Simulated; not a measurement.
# Random alloy of the diamond Ge-Sn line, x = 0.0938 (64 atoms): relaxation and levels of theory

Which bonds does the relaxation leave, and how do the Kohn-Sham gap, forces and pressure change with k-mesh and functional?

Calculated with an electronic-structure code: Kohn-Sham DFT, PBE, PAW (set soft_2), plane waves; cutoff 420 eV, Γ point, fermi-dirac smearing of 0.025 eV.

In doubt: the hybrid run may have settled on a false gap or state (in some of the runs), so the values of those runs are not to be relied on; a hybrid run on one k-point (in some of the runs), which bears on gaps, levels and energies.

**The cell**

The cell holds 64 atoms: 58 Ge and 6 Sn. Cell: a = 11.687 Å, b = 11.687 Å, c = 11.687 Å, α = 90.0°, β = 90.0°, γ = 90.0°. It derives from Ge (diamond Ge-Sn) and Sn, repeated 2×2×2. Diamond Ge-Sn: 64 atoms, 6 of 64 Ge sites given to Sn at random, cell and internal coordinates interpolated linearly between the end members (Vegard's rule); not relaxed, displaced by a Gaussian of 0.02 Å. Lattice constants are starting values near those of PBE.

Cell and atoms were relaxed with PBE. The walk converged after 7 steps by the program's count, with a largest force component of 0.0207 eV/Å; it began at an r.m.s. force component of 0.48 eV/Å. The edges went from 11.687, 11.687, 11.687 to 11.867, 11.793, 11.863 Å, and the volume from 24.944 to 25.925 Å³ an atom (+3.9 %).

The input of the reference single point:

```yaml
crystal:
  lattice:
    - [11.86527, 0.00119, -0.19838]
    - [0.00119, 11.79297, 0.00722]
    - [-0.19838, 0.00722, 11.86091]
  atoms:
    - { symbol: Ge, position: [0.99643, 0.99874, 0.00064] }
    - { symbol: Ge, position: [0.11772, 0.13427, 0.11844] }
    - { symbol: Ge, position: [0.99891, 0.24959, 0.24931] }
    - { symbol: Ge, position: [0.12234, 0.37909, 0.37182] }
    [... 58 atom lines left out ...]
    - { symbol: Ge, position: [0.75315, 0.74942, 0.50136] }
    - { symbol: Ge, position: [0.87443, 0.87605, 0.62818] }
kpoints:
  mp_grid: { grid: [1, 1, 1] }
hamiltonian:
  xc: pbe
scf:
  occupations: { method: fermi_dirac, width: 0.025 }
output:
  forces: true
  stress: true
  populations: true
  dos:
    method: { smearing: { sigma: 0.08 } }
    de: 0.05
    projected: { site_lists: { Ge: [Ge], Sn: [Sn] } }
  eigenvalues: true
  write_density: true
  write_potential: true
  volumetric_format: npy
```

**Bonds after relaxation**

Bonds by pair of elements; cutoffs follow the first minimum of g(r), held within bounds set by covalent radii, and pairs that aren't listed don't count as bonded:

| pair A-B | cutoff (Å) | bonds | mean length (Å) | spread (Å) | shortest (Å) | B about A | A about B |
| --- | --- | --- | --- | --- | --- | --- | --- |
| Ge-Ge | 2.98 | 105 | 2.54 | 0.012 | 2.51 | 3.62 | 3.62 |
| Ge-Sn | 3.08 | 22 | 2.68 | 0.007 | 2.67 | 0.379 | 3.67 |
| Sn-Sn | 2.84 | 1 | 2.82 | 0 | 2.82 | 0.333 | 0.333 |

How many atoms have how many bonded neighbours:

```
element  mean   4
     Ge     4  58
     Sn     4   6
```

**Levels of theory**

Single points at the relaxed geometry:

| functional | k-mesh | Kohn-Sham gap (eV) | pressure (GPa) | r.m.s. force component (eV/Å) | SCF cycles | time |
| --- | --- | --- | --- | --- | --- | --- |
| PBE | 1×1×1 | 0.148 | 0.00 | 0.009 | 8 | 50 s |
| PBE | 2×2×2 | 0.035 † | -1.80 | 0.099 | 8 | 8.1 min |
| r2SCAN | 1×1×1 | 0.032 † | -2.75 | 0.076 | 10 | 94 s |
| PBEsol | 1×1×1 | 0.205 | -2.46 | 0.015 | 9 | 43 s |

The gap is that between the highest filled and lowest empty Kohn-Sham level on the run's k-points; † or a dash marks runs with no clear gap, where levels at the Fermi energy are far from full or empty or nearly touch. Cutoffs: 420 eV for PBE and PBEsol; 500 eV for r2SCAN. Times come from shared hosts and are rough.

**Findings**

The Kohn-Sham gap is 0.15 eV with PBE on the 1×1×1 mesh, and the denser mesh shows no clear gap. On the reference's mesh the gap changes with PBEsol by +0.06 eV. Against the reference the pressure changes with r2SCAN by -2.8 GPa and PBEsol by -2.5 GPa; a negative change means a smaller volume than PBE would take. The denser mesh moves the energy by -93.5 meV/atom and the pressure by -1.81 GPa, so the reference mesh, on which the relaxation ran, isn't converged. On it the r.m.s. force component is 0.099 eV/Å against 0.009, so the geometry is at rest on the reference mesh alone.

Limits: 1 converged run is left out of the tables as doubtful: HSE06 on 1×1×1 (the hybrid may have settled on a false gap or state). All single points share the geometry relaxed with PBE. One random arrangement of the atoms on their sites. In some runs the program notes that it cut back its work space to fit the memory limit. Spin–orbit coupling is left out; it splits the top valence bands of compounds with Ge, As, Se, Sb or Te and narrows their gaps.

Wall times in the study that this comes from, which may hold more runs than are used here (Sn3Ge29, 64 atoms), all on 4 threads of Arm Neoverse V1, shared host:

| run | level | k-mesh | cutoff | wall time |
| --- | --- | --- | --- | --- |
| SCF | PBE | 1×1×1 | 420 eV | 29 s |
| cell relaxation | PBE | 1×1×1 | 420 eV | 4 min |
| SCF and DOS | PBE | 1×1×1 | 420 eV | 50 s |
| SCF and DOS | PBE | 2×2×2 | 420 eV | 8.1 min |
| SCF and DOS | HSE06 | 1×1×1 | 420 eV | 25 min |
| SCF and DOS | r2SCAN | 1×1×1 | 500 eV | 94 s |
| SCF and DOS | PBEsol | 1×1×1 | 420 eV | 43 s |

[Logs are printed without paths, hosts, clocks, repeated set-up lines and the standing remarks that a program may print on its own settings, such as how far it seeks lower states.]

[Hosts, paths, dates, database ids (printed as entryN), source tags and the programs' standing remarks are cut or masked in the printed files.]
